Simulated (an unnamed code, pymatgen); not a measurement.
## LiAgBr₃, a series: strain component zz

Space group Cm (no. 8), a = 7.6601 Å, b = 7.3718 Å, c = 5.3109 Å, β = 92.83°.

| site | atom | x | y | z |
| --- | --- | --- | --- | --- |
| 2a | Ag | 0.4686 | 0 | 0.5237 |
| 4b | Br | 0.7128 | 0.7459 | 0.5329 |
| 2a | Br | 0.4598 | 0 | 0.0254 |
| 2a | Li | 0.1463 | 0 | 0.8484 |

A made-up structure: cell and coordinates come from a PBEsol relaxation of a made-up starting structure.

The pattern is calculated, not measured: kinematic powder X-ray diffraction, neutral independent atoms without anomalous dispersion, Lorentz-polarisation factor of an unpolarised beam without monochromator (pymatgen; isotropic B of 0.79 Å² (Ag), 0.77 Å² (Br) and 1.58 Å² (Li)).

Radiation: Mo Kα (mean) X-rays, λ = 0.71073 Å; lines of intensity 1 or more. The frame has x along a, y in the ab plane and z along c*. The series: strain component zz, fractional coordinates held.

Lines within 0.002° are merged and each list is scaled to its strongest, cut at its first lines and, in the strained lists, at 1. Unstrained pattern:

| 2θ (°) | d (Å) | I | hkl |
| --- | --- | --- | --- |
| 7.677 | 5.3085 | 100.0 | 110 |
| 7.683 | 5.3044 | 49.9 | 001 |
| 11.054 | 3.6895 | 1.4 | 111 |
| 12.840 | 3.1782 | 6.7 | 2 0 -1 |
| 13.460 | 3.0324 | 6.4 | 201 |
| 13.485 | 3.0269 | 12.7 | 021 |
| 15.388 | 2.6543 | 60.9 | 220 |
| 15.400 | 2.6522 | 30.4 | 002 |
| 16.958 | 2.4101 | 14.6 | 310 |
| 16.980 | 2.4070 | 14.5 | 2 2 -1 |
| 16.989 | 2.4058 | 14.5 | 1 1 -2 |
| 17.457 | 2.3417 | 12.6 | 221 |
| 17.465 | 2.3407 | 12.6 | 112 |
| 17.473 | 2.3396 | 12.6 | 130 |

Strain +0.01: cell a = 7.6601 Å, b = 7.3718 Å, c = 5.3639 Å, α = 90.00°, β = 92.81°, γ = 90.00°; space group Cm.

| 2θ (°) | I | hkl |
| --- | --- | --- |
| 7.607 | 51.0 | 001 |
| 7.677 | 100.0 | 110 |
| 10.998 | 1.4 | 111 |
| 12.800 | 6.8 | 2 0 -1 |
| 13.410 | 6.4 | 201 |
| 13.441 | 12.8 | 021 |
| 15.247 | 31.3 | 002 |
| 15.388 | 60.9 | 220 |
| 16.854 | 14.8 | 1 1 -2 |
| 16.950 | 14.6 | 2 2 -1 |
| 16.958 | 14.6 | 310 |
| 17.325 | 12.9 | 112 |
| 17.418 | 12.7 | 221 |
| 17.473 | 12.6 | 130 |

Strain +0.03: cell a = 7.6601 Å, b = 7.3718 Å, c = 5.4698 Å, α = 90.00°, β = 92.75°, γ = 90.00°; space group Cm.

| 2θ (°) | I | hkl |
| --- | --- | --- |
| 7.459 | 53.3 | 001 |
| 7.676 | 100.0 | 110 |
| 10.889 | 1.5 | 111 |
| 12.724 | 6.9 | 2 0 -1 |
| 13.314 | 6.6 | 201 |
| 13.357 | 13.0 | 021 |
| 14.949 | 33.0 | 002 |
| 15.388 | 60.9 | 220 |
| 16.594 | 15.5 | 1 1 -2 |
| 16.893 | 14.7 | 2 2 -1 |
| 16.957 | 14.6 | 310 |
| 17.053 | 13.5 | 112 |
| 17.344 | 12.8 | 221 |
| 17.473 | 12.6 | 130 |

At strain +0.03, 110 at 7.677° hardly moves; 220 at 15.388° hardly moves; 001 at 7.683° moves to 7.459°; 002 at 15.400° moves to 14.949°. The space group is kept, so lines move without splitting. A line shifts by Δ(2θ) = −2 tan θ Δd/d, more at high angle for equal Δd/d.

Measured cost of this study's runs, whether or not they are used above (LiAgBr3), all on 4 threads of Arm Neoverse V1, shared host:

| program | run | level | atoms | k-mesh | cutoff | runs | wall time |
| --- | --- | --- | --- | --- | --- | --- | --- |
| pymatgen | X-ray powder pattern | – | – | – | – | 2 | 1.4 to 1.5 s each |
| unnamed code | cell relaxation | PBEsol | 5 | 5×5×5 | 420 eV | 1 | 42 s |

[A formula made up here can match a known compound.]
